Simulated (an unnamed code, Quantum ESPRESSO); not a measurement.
# Ga2SSe, 1 layer: response to a perpendicular field, part 4 of 6

Aim: how Ga2SSe, 1 layer screens a field along its normal, and what the field does to its bands.

Quantum ESPRESSO 7.5; plane-wave DFT, RPBE, GBRV ultrasoft pseudopotentials made under PBE; geometry and cross-check by the unnamed code with PAW datasets.

So far. Step 6 (Ground state: field 0.1 V/Å): The dipole goes from -0.0183 to 0.0250 e Å, 0.4335 e Å per V/Å. Step 7 (Electrostatic potential): The slope in the vacuum is 0.100 eV/Å for an applied 0.10 V/Å, as it should be.

## (8) SCF with pw.x: field 0.2 V/Å

f2.in

```
&control
  prefix = 'f2'
  outdir = './out'
  pseudo_dir = './pseudo'
  calculation = 'scf'
  tprnfor = .true.
  tefield = .true.
  dipfield = .true.
/
&system
  ibrav = 0
  nat = 4
  ntyp = 3
  ecutwfc = 40
  ecutrho = 200
  input_dft = 'rpbe'
  occupations = 'smearing'
  smearing = 'fd'
  degauss = 0.004
  edir = 3
  emaxpos = 0.97
  eopreg = 0.04
  eamp = 0.00388938
/
&electrons
  conv_thr = 1e-09
  mixing_beta = 0.4
  electron_maxstep = 120
  mixing_mode = 'plain'
  startingpot = 'file'
/
ATOMIC_SPECIES
  Se  78.9710  se_pbe_v1.uspp.F.UPF
  Ga  69.7230  ga_pbe_v1.4.uspp.F.UPF
  S   32.0600  s_pbe_v1.4.uspp.F.UPF
CELL_PARAMETERS angstrom
  3.72138678049363 -0.00000000000000 0.00000000000000
  -1.86069339024682 3.22281548921507 0.00000000000000
  0.00000000000000 0.00000000000000 21.47967529860000
ATOMIC_POSITIONS crystal
  Se  0.333333333333 0.666666666667 0.392157510541
  Ga  -0.000000000000 -0.000000000000 0.448568821005
  Ga  -0.000000000000 -0.000000000000 0.563530160454
  S   0.333333333333 0.666666666667 0.612006337900
K_POINTS automatic
  12 12 1 0 0 0
```

Command:

```bash
$ cp -r out/f0.save out/f2.save
$ OMP_NUM_THREADS=1 mpirun -n 4 pw.x -nk 4 -in f2.in > f2.out
```

Log:

```text
[banner, memory and clock lines left out]
Program PWSCF v.7.5 starts
[...]
number of electrons       =        50.00
     number of Kohn-Sham states=           30
     kinetic-energy cutoff     =      40.0000  Ry
     charge density cutoff     =     200.0000  Ry
[...]
number of k points=    74  Fermi-Dirac smearing, width (Ry)=  0.0040
[...]
Dense  grid:    83043 G-vectors     FFT dimensions: (  32,  32, 192)
[...]
The initial density is read from file :
[...]
negative rho (up, down):  4.521E-04 0.000E+00
[...]
Starting wfcs are   32 randomized atomic wfcs
[...]
negative rho (up, down):  4.469E-04 0.000E+00
[...]
estimated scf accuracy    <       0.03559454 Ry
[...]
negative rho (up, down):  4.451E-04 0.000E+00
[...]
estimated scf accuracy    <       0.21629504 Ry
[...]
negative rho (up, down):  4.459E-04 0.000E+00
[...]
estimated scf accuracy    <       0.00011067 Ry
[...]
negative rho (up, down):  4.471E-04 0.000E+00
[...]
estimated scf accuracy    <       0.00001188 Ry
[...]
negative rho (up, down):  4.482E-04 0.000E+00
[...]
estimated scf accuracy    <       0.00000096 Ry
[...]
negative rho (up, down):  4.487E-04 0.000E+00
[...]
estimated scf accuracy    <       0.00000012 Ry
[...]
negative rho (up, down):  4.489E-04 0.000E+00
[...]
estimated scf accuracy    <       0.00000002 Ry
[...]
negative rho (up, down):  4.490E-04 0.000E+00
[...]
estimated scf accuracy    <          1.1E-09 Ry
[...]
negative rho (up, down):  4.490E-04 0.000E+00
[...]
Computed dipole along edir(3) :
        Dipole                0.1292 Ry au,          0.3285 Debye
        Dipole field          0.0009 Ry au,
        E field amplitude [Ha a.u.]:  3.8894E-03
        Potential amp.        0.2303 Ry
        Total length         38.9671 bohr
[...]
the Fermi energy is    -0.4150 ev
!    total energy              =    -898.87659462 Ry
     estimated scf accuracy    <          1.6E-10 Ry
     smearing contrib. (-TS)   =      -0.00000000 Ry
     internal energy E=F+TS    =    -898.87659462 Ry
[...]
one-electron contribution =   -3466.08529322 Ry
     hartree contribution      =    1734.96243061 Ry
     xc contribution           =    -135.57209416 Ry
     ewald contribution        =     967.81924672 Ry
     electric field correction =      -0.00088456 Ry
     convergence has been achieved in   9 iterations
     negative rho (up, down):  4.490E-04 0.000E+00
[...]
Total force =     0.010349     Total SCF correction =     0.000080
[...]
```

Read from the output:

```
free energy                          : -12229.8391 eV
Fermi energy                         : -0.415 eV
dipole along the normal              : 0.06839 e·Å
valence top, on the run's zero       : -1.557 eV
conduction bottom, on the run's zero : 0.5605 eV
gap by band count                    : 2.117 eV
```

The dipole goes from -0.0183 to 0.0684 e Å, 0.4336 e Å per V/Å.

## (9) Electrostatic potential

f2.pot.in

```
&inputpp
  prefix = 'f2'
  outdir = './out'
  filplot = 'f2.pot.dat'
  plot_num = 11
/
```

Command:

```bash
$ OMP_NUM_THREADS=1 mpirun -n 4 pp.x -in f2.pot.in > f2.pot.out
```

This step gave:

| Property | Result |
| --- | --- |
| slope of the potential above | 0.2000 eV/Å |
| upper vacuum line continued to the top atoms, over the valence top | 5.907 eV |
| slope of the potential below | 0.1999 eV/Å |
| lower vacuum line continued to the bottom atoms, over the valence top | 5.994 eV |

The slope in the vacuum is 0.200 eV/Å for an applied 0.20 V/Å, as it should be.

## (10) Band structure: field 0.2 V/Å

f2.bands.in

```
&control
  prefix = 'f2.bands'
  outdir = './out'
  pseudo_dir = './pseudo'
  calculation = 'bands'
  tefield = .true.
  dipfield = .true.
/
&system
  ibrav = 0
  nat = 4
  ntyp = 3
  ecutwfc = 40
  ecutrho = 200
  input_dft = 'rpbe'
  occupations = 'smearing'
  smearing = 'fd'
  degauss = 0.004
  edir = 3
  emaxpos = 0.97
  eopreg = 0.04
  eamp = 0.00388938
  nbnd = 31
/
&electrons
  conv_thr = 1e-07
  mixing_beta = 0.4
  electron_maxstep = 120
  mixing_mode = 'local-TF'
/
ATOMIC_SPECIES
  Se  78.9710  se_pbe_v1.uspp.F.UPF
  Ga  69.7230  ga_pbe_v1.4.uspp.F.UPF
  S   32.0600  s_pbe_v1.4.uspp.F.UPF
CELL_PARAMETERS angstrom
  3.72138678049363 -0.00000000000000 0.00000000000000
  -1.86069339024682 3.22281548921507 0.00000000000000
  0.00000000000000 0.00000000000000 21.47967529860000
ATOMIC_POSITIONS crystal
  Se  0.333333333333 0.666666666667 0.392157510541
  Ga  -0.000000000000 -0.000000000000 0.448568821005
  Ga  -0.000000000000 -0.000000000000 0.563530160454
  S   0.333333333333 0.666666666667 0.612006337900
K_POINTS crystal_b
4
  0.0000000000 0.0000000000 0.0000000000 14
  0.5000000000 0.0000000000 0.0000000000 14
  0.3333333333 0.3333333333 0.0000000000 14
  0.0000000000 0.0000000000 0.0000000000 1
```

Command:

```bash
$ cp -r out/f2.save out/f2.bands.save
$ cp out/f2.xml out/f2.bands.xml
$ OMP_NUM_THREADS=1 mpirun -n 4 pw.x -nk 4 -in f2.bands.in > f2.bands.out
```

Log:

```text
[banner, memory and clock lines left out]
Program PWSCF v.7.5 starts
[citation notice left out]

[...]
bravais-lattice index     =            0
     lattice parameter (alat)  =       7.0324  a.u.
     unit-cell volume          =    1738.4595 (a.u.)^3
     number of atoms/cell      =            4
     number of atomic types    =            3
     number of electrons       =        50.00
     number of Kohn-Sham states=           31
     kinetic-energy cutoff     =      40.0000  Ry
     charge density cutoff     =     200.0000  Ry
     Exchange-correlation= RPBE
                           (   1   4  44   4   0   0   0)

[...]
PseudoPot. # 1 for Se read from file:
     ./pseudo/se_pbe_v1.uspp.F.UPF
     Pseudo is Ultrasoft + core correction, Zval =  6.0
     Generated by new atomic code, or converted to UPF format
     Using radial grid of  877 points,  6 beta functions with:
                l(1) =   0
                l(2) =   0
                l(3) =   1
                l(4) =   1
                l(5) =   2
                l(6) =   2
     Q(r) pseudized with  8 coefficients,  rinner =    1.300   1.300   1.300
                                                       1.300   1.300

     PseudoPot. # 2 for Ga read from file:
     ./pseudo/ga_pbe_v1.4.uspp.F.UPF
     Pseudo is Ultrasoft + core correction, Zval = 19.0
     Generated by new atomic code, or converted to UPF format
     Using radial grid of  871 points,  6 beta functions with:
                l(1) =   0
                l(2) =   0
                l(3) =   1
                l(4) =   1
                l(5) =   2
                l(6) =   2
     Q(r) pseudized with  8 coefficients,  rinner =    1.250   1.250   1.250
                                                       1.250   1.250

     PseudoPot. # 3 for S  read from file:
     ./pseudo/s_pbe_v1.4.uspp.F.UPF
     Pseudo is Ultrasoft + core correction, Zval =  6.0
     Generated by new atomic code, or converted to UPF format
     Using radial grid of  907 points,  6 beta functions with:
                l(1) =   0
                l(2) =   0
                l(3) =   1
                l(4) =   1
                l(5) =   2
                l(6) =   2
     Q(r) pseudized with  8 coefficients,  rinner =    1.300   1.300   1.300
                                                       1.300   1.300

     atomic species   valence    mass     pseudopotential
     Se                6.00    78.97100     Se( 1.00)
     Ga               19.00    69.72300     Ga( 1.00)
     S                 6.00    32.06000     S ( 1.00)

     No symmetry found

[...]
number of k points=    43  Fermi-Dirac smearing, width (Ry)=  0.0040
[...]
Dense  grid:    83043 G-vectors     FFT dimensions: (  32,  32, 192)

     Smooth grid:    59425 G-vectors     FFT dimensions: (  30,  30, 180)

     The potential is recalculated from file :
     ./out/f2.bands.save/charge-density

     negative rho (up, down):  4.490E-04 0.000E+00

     Adding external electric field

     Computed dipole along edir(3) :
        Dipole                0.1292 Ry au,          0.3285 Debye
        Dipole field          0.0009 Ry au,

        E field amplitude [Ha a.u.]:  3.8894E-03
        Potential amp.        0.2303 Ry
        Total length         38.9671 bohr

     Starting wfcs are   32 randomized atomic wfcs

     Band Structure Calculation
     Davidson diagonalization with overlap

     ethr =  2.00E-10,  avg # of iterations = 56.9

     End of band structure calculation

          k = 0.0000 0.0000 0.0000 (  7407 PWs)   bands (ev):

   -95.3542 -95.3542 -95.3148 -95.2316 -95.2316 -95.1812 -15.8575 -15.7542
   -15.7542 -15.6866 -15.6866 -15.6056 -15.6056 -15.5160 -15.4890 -15.4890
   -14.7925 -14.4911  -7.4726  -4.8067  -2.6984  -2.6984  -1.8444  -1.8444
    -1.6593   0.5605   1.7213   3.1462   3.4317   3.4317   4.0883

          k = 0.0357 0.0206 0.0000 (  7369 PWs)   bands (ev):

   -95.3541 -95.3541 -95.3147 -95.2315 -95.2315 -95.1811 -15.8580 -15.7570
   -15.7537 -15.6875 -15.6865 -15.6109 -15.6050 -15.5164 -15.4891 -15.4856
   -14.7764 -14.4779  -7.4652  -4.8073  -2.7894  -2.7161  -1.9764  -1.8665
    -1.6307   0.6504   1.8132   3.1536   3.3721   3.4569   4.1035

[...]
```

Numbers from this step:

- valence top, on the run's zero: -1.560 eV
- gap by band count: 2.120 eV

Band numbers count within the set of bands kept for display. Electronic bands along the path, in eV, zero at the highest filled level of the SCF mesh; v1 is the highest filled band, c1 the lowest empty one:

```csv
point,v4,v3,v2,v1,c1,c2,c3,c4
Γ,-1.14,-0.29,-0.29,-0.10,2.12,3.28,4.70,4.99
halfway,-2.14,-1.76,-1.02,-0.15,2.99,3.21,5.18,5.43
M,-2.24,-1.74,-1.58,-1.21,2.38,2.59,4.49,4.81
halfway,-2.78,-2.34,-1.57,-1.22,2.93,3.26,4.82,5.27
K,-3.47,-2.11,-1.47,-1.42,2.76,3.55,4.86,5.75
halfway,-2.31,-2.03,-1.69,-0.21,3.56,3.67,4.65,5.54
Γ,-1.14,-0.29,-0.29,-0.10,2.12,3.28,4.70,4.99
```

Upper empty bands that drop with the field can be states of the vacuum, held by the sawtooth; they depend on the cell's width.

Along this path the valence top lies between K and Γ and the conduction bottom at Γ.

## (11) Ground state: field 0.3 V/Å

f3.in is the input of step 8 with these lines changed:

```diff
@@ -1,3 +1,3 @@
 &control
-  prefix = 'f2'
+  prefix = 'f3'
   outdir = './out'
@@ -22,3 +22,3 @@
   eopreg = 0.04
-  eamp = 0.00388938
+  eamp = 0.00583407
 /
```

Command:

```bash
$ cp -r out/f0.save out/f3.save
$ OMP_NUM_THREADS=1 mpirun -n 4 pw.x -nk 4 -in f3.in > f3.out
```

Log:

```text
[banner, memory and clock lines left out]
Program PWSCF v.7.5 starts
[...]
number of electrons       =        50.00
     number of Kohn-Sham states=           30
     kinetic-energy cutoff     =      40.0000  Ry
     charge density cutoff     =     200.0000  Ry
[...]
number of k points=    74  Fermi-Dirac smearing, width (Ry)=  0.0040
[...]
Dense  grid:    83043 G-vectors     FFT dimensions: (  32,  32, 192)
[...]
The initial density is read from file :
[...]
negative rho (up, down):  4.521E-04 0.000E+00
[...]
Starting wfcs are   32 randomized atomic wfcs
[...]
negative rho (up, down):  4.398E-04 0.000E+00
[...]
estimated scf accuracy    <       0.08126479 Ry
[...]
negative rho (up, down):  4.367E-04 0.000E+00
[...]
estimated scf accuracy    <       0.53892146 Ry
[...]
negative rho (up, down):  4.385E-04 0.000E+00
[...]
estimated scf accuracy    <       0.00050388 Ry
[...]
negative rho (up, down):  4.414E-04 0.000E+00
[...]
estimated scf accuracy    <       0.00007733 Ry
[...]
negative rho (up, down):  4.447E-04 0.000E+00
[...]
estimated scf accuracy    <       0.00000871 Ry
[...]
negative rho (up, down):  4.456E-04 0.000E+00
[...]
estimated scf accuracy    <       0.00000067 Ry
[...]
negative rho (up, down):  4.463E-04 0.000E+00
[...]
estimated scf accuracy    <       0.00000013 Ry
[...]
negative rho (up, down):  4.465E-04 0.000E+00
[...]
estimated scf accuracy    <          8.3E-09 Ry
[...]
negative rho (up, down):  4.466E-04 0.000E+00
[...]
Computed dipole along edir(3) :
        Dipole                0.2112 Ry au,          0.5369 Debye
        Dipole field          0.0015 Ry au,
        E field amplitude [Ha a.u.]:  5.8341E-03
        Potential amp.        0.3357 Ry
        Total length         38.9671 bohr
[...]
the Fermi energy is    -0.4005 ev
!    total energy              =    -898.87725693 Ry
     estimated scf accuracy    <          9.6E-10 Ry
     smearing contrib. (-TS)   =      -0.00000000 Ry
     internal energy E=F+TS    =    -898.87725693 Ry
[...]
one-electron contribution =   -3466.04265148 Ry
     hartree contribution      =    1734.92007605 Ry
     xc contribution           =    -135.57178599 Ry
     ewald contribution        =     967.81924672 Ry
     electric field correction =      -0.00214223 Ry
     convergence has been achieved in   9 iterations
     negative rho (up, down):  4.466E-04 0.000E+00
[...]
Total force =     0.010982     Total SCF correction =     0.000264
[...]
```

This step gave:

- free energy: -12229.8481 eV
- Fermi energy: -0.4005 eV
- dipole along the normal: 0.1118 e·Å
- valence top, on the run's zero: -1.545 eV
- conduction bottom, on the run's zero: 0.5722 eV
- gap by band count: 2.117 eV

The dipole goes from -0.0183 to 0.1118 e Å, 0.4337 e Å per V/Å.

## (12) Electrostatic potential

f3.pot.in

```
&inputpp
  prefix = 'f3'
  outdir = './out'
  filplot = 'f3.pot.dat'
  plot_num = 11
/
```

Command:

```bash
$ OMP_NUM_THREADS=1 mpirun -n 4 pp.x -in f3.pot.in > f3.pot.out
```

Read from the output:

| Quantity | Value |
| --- | --- |
| slope of the potential above | 0.3000 eV/Å |
| upper vacuum line continued to the top atoms, over the valence top | 5.825 eV |
| slope of the potential below | 0.2999 eV/Å |
| lower vacuum line continued to the bottom atoms, over the valence top | 6.095 eV |

The slope in the vacuum is 0.300 eV/Å for an applied 0.30 V/Å, as it should be.

Each curve counts from the valence top of its own run.

The runs together. Potential energy against z:

| z (Å) | potential at 0 V/Å (eV) | potential at 0.1 V/Å (eV) | potential at 0.2 V/Å (eV) | potential at 0.3 V/Å (eV) |
| --- | --- | --- | --- | --- |
| 0 | 5.87 | 5.49 | 5.13 | 4.76 |
| 2 | 5.80 | 5.25 | 4.71 | 4.17 |
| 4 | 5.80 | 5.45 | 5.11 | 4.77 |
| 6 | 5.76 | 5.61 | 5.47 | 5.32 |
| 8 | -5.52 | -5.55 | -5.57 | -5.59 |
| 10 | -4.86 | -4.87 | -4.88 | -4.89 |
| 12 | -7.36 | -7.35 | -7.33 | -7.32 |
| 14 | 3.26 | 3.29 | 3.33 | 3.37 |
| 16 | 6.07 | 6.27 | 6.47 | 6.68 |
| 18 | 6.07 | 6.47 | 6.88 | 7.28 |
| 20 | 6.07 | 6.67 | 7.28 | 7.88 |

## (13) Band structure: field 0.3 V/Å

f3.bands.in is the input of step 10 with these lines changed:

```diff
@@ -1,3 +1,3 @@
 &control
-  prefix = 'f2.bands'
+  prefix = 'f3.bands'
   outdir = './out'
@@ -21,3 +21,3 @@
   eopreg = 0.04
-  eamp = 0.00388938
+  eamp = 0.00583407
   nbnd = 31
```

Command:

```bash
$ cp -r out/f3.save out/f3.bands.save
$ cp out/f3.xml out/f3.bands.xml
$ OMP_NUM_THREADS=1 mpirun -n 4 pw.x -nk 4 -in f3.bands.in > f3.bands.out
```

Log:

```text
[banner, memory and clock lines left out]
Program PWSCF v.7.5 starts
[citation notice left out]

[...]
bravais-lattice index     =            0
     lattice parameter (alat)  =       7.0324  a.u.
     unit-cell volume          =    1738.4595 (a.u.)^3
     number of atoms/cell      =            4
     number of atomic types    =            3
     number of electrons       =        50.00
     number of Kohn-Sham states=           31
     kinetic-energy cutoff     =      40.0000  Ry
     charge density cutoff     =     200.0000  Ry
     Exchange-correlation= RPBE
                           (   1   4  44   4   0   0   0)

[...]
PseudoPot. # 1 for Se read from file:
     ./pseudo/se_pbe_v1.uspp.F.UPF
     Pseudo is Ultrasoft + core correction, Zval =  6.0
     Generated by new atomic code, or converted to UPF format
     Using radial grid of  877 points,  6 beta functions with:
                l(1) =   0
                l(2) =   0
                l(3) =   1
                l(4) =   1
                l(5) =   2
                l(6) =   2
     Q(r) pseudized with  8 coefficients,  rinner =    1.300   1.300   1.300
                                                       1.300   1.300

     PseudoPot. # 2 for Ga read from file:
     ./pseudo/ga_pbe_v1.4.uspp.F.UPF
     Pseudo is Ultrasoft + core correction, Zval = 19.0
     Generated by new atomic code, or converted to UPF format
     Using radial grid of  871 points,  6 beta functions with:
                l(1) =   0
                l(2) =   0
                l(3) =   1
                l(4) =   1
                l(5) =   2
                l(6) =   2
     Q(r) pseudized with  8 coefficients,  rinner =    1.250   1.250   1.250
                                                       1.250   1.250

     PseudoPot. # 3 for S  read from file:
     ./pseudo/s_pbe_v1.4.uspp.F.UPF
     Pseudo is Ultrasoft + core correction, Zval =  6.0
     Generated by new atomic code, or converted to UPF format
     Using radial grid of  907 points,  6 beta functions with:
                l(1) =   0
                l(2) =   0
                l(3) =   1
                l(4) =   1
                l(5) =   2
                l(6) =   2
     Q(r) pseudized with  8 coefficients,  rinner =    1.300   1.300   1.300
                                                       1.300   1.300

     atomic species   valence    mass     pseudopotential
     Se                6.00    78.97100     Se( 1.00)
     Ga               19.00    69.72300     Ga( 1.00)
     S                 6.00    32.06000     S ( 1.00)

     No symmetry found

[...]
number of k points=    43  Fermi-Dirac smearing, width (Ry)=  0.0040
[...]
Dense  grid:    83043 G-vectors     FFT dimensions: (  32,  32, 192)

     Smooth grid:    59425 G-vectors     FFT dimensions: (  30,  30, 180)

     The potential is recalculated from file :
     ./out/f3.bands.save/charge-density

     negative rho (up, down):  4.466E-04 0.000E+00

     Adding external electric field

     Computed dipole along edir(3) :
        Dipole                0.2112 Ry au,          0.5369 Debye
        Dipole field          0.0015 Ry au,

        E field amplitude [Ha a.u.]:  5.8341E-03
        Potential amp.        0.3357 Ry
        Total length         38.9671 bohr

     Starting wfcs are   32 randomized atomic wfcs

     Band Structure Calculation
     Davidson diagonalization with overlap

     ethr =  2.00E-10,  avg # of iterations = 57.4

     End of band structure calculation

          k = 0.0000 0.0000 0.0000 (  7407 PWs)   bands (ev):

   -95.3327 -95.3327 -95.2940 -95.2315 -95.2315 -95.1805 -15.8423 -15.7342
   -15.7342 -15.6693 -15.6693 -15.6046 -15.6046 -15.5095 -15.4843 -15.4843
   -14.7931 -14.4681  -7.4632  -4.7948  -2.6684  -2.6684  -1.8518  -1.8518
    -1.6472   0.5724   1.7251   2.7986   3.4452   3.4452   3.8115

          k = 0.0357 0.0206 0.0000 (  7369 PWs)   bands (ev):

   -95.3326 -95.3326 -95.2940 -95.2315 -95.2314 -95.1804 -15.8427 -15.7372
   -15.7338 -15.6705 -15.6691 -15.6095 -15.6040 -15.5105 -15.4844 -15.4803
   -14.7769 -14.4549  -7.4558  -4.7954  -2.7591  -2.6861  -1.9841  -1.8738
    -1.6187   0.6626   1.8164   2.8144   3.3748   3.4705   3.8329

[...]
```

Numbers from this step:

```
valence top, on the run's zero       : -1.548 eV
conduction bottom, on the run's zero : 0.5724 eV
gap by band count                    : 2.120 eV
```

Band numbers count within the set of bands kept for display. The electronic bands at the labelled points (eV, zero at the highest filled level of the SCF mesh; v1 is the highest filled band, c1 the lowest empty one):

```csv
point,v4,v3,v2,v1,c1,c2,c3,c4
Γ,-1.12,-0.31,-0.31,-0.10,2.12,3.27,4.34,4.99
halfway,-2.14,-1.74,-1.04,-0.15,3.00,3.20,5.05,5.36
M,-2.23,-1.74,-1.60,-1.21,2.39,2.58,4.48,4.81
halfway,-2.78,-2.34,-1.57,-1.23,2.92,3.26,4.82,5.27
K,-3.48,-2.11,-1.47,-1.42,2.76,3.54,4.85,5.75
halfway,-2.29,-2.04,-1.71,-0.21,3.56,3.66,4.63,5.42
Γ,-1.12,-0.31,-0.31,-0.10,2.12,3.27,4.34,4.99
```

Upper empty bands that drop with the field can be states of the vacuum, held by the sawtooth; they depend on the cell's width.

Along this path the valence top lies between K and Γ and the conduction bottom at Γ.

(Continued in part 5 of 6.)

[Logs are printed without paths, hosts, clocks, repeated set-up lines and the standing remarks that a program may print on its own settings, such as how far it seeks lower states.]

[Hosts, paths, dates, database ids (printed as entryN), source tags and the programs' standing remarks are cut or masked in the printed files.]

[Maps of the electrostatic potential energy from the unnamed code leave out the sawtooth potential of an applied field or a dipole correction, so their vacuum need not be flat; planar profiles and work functions include it.]
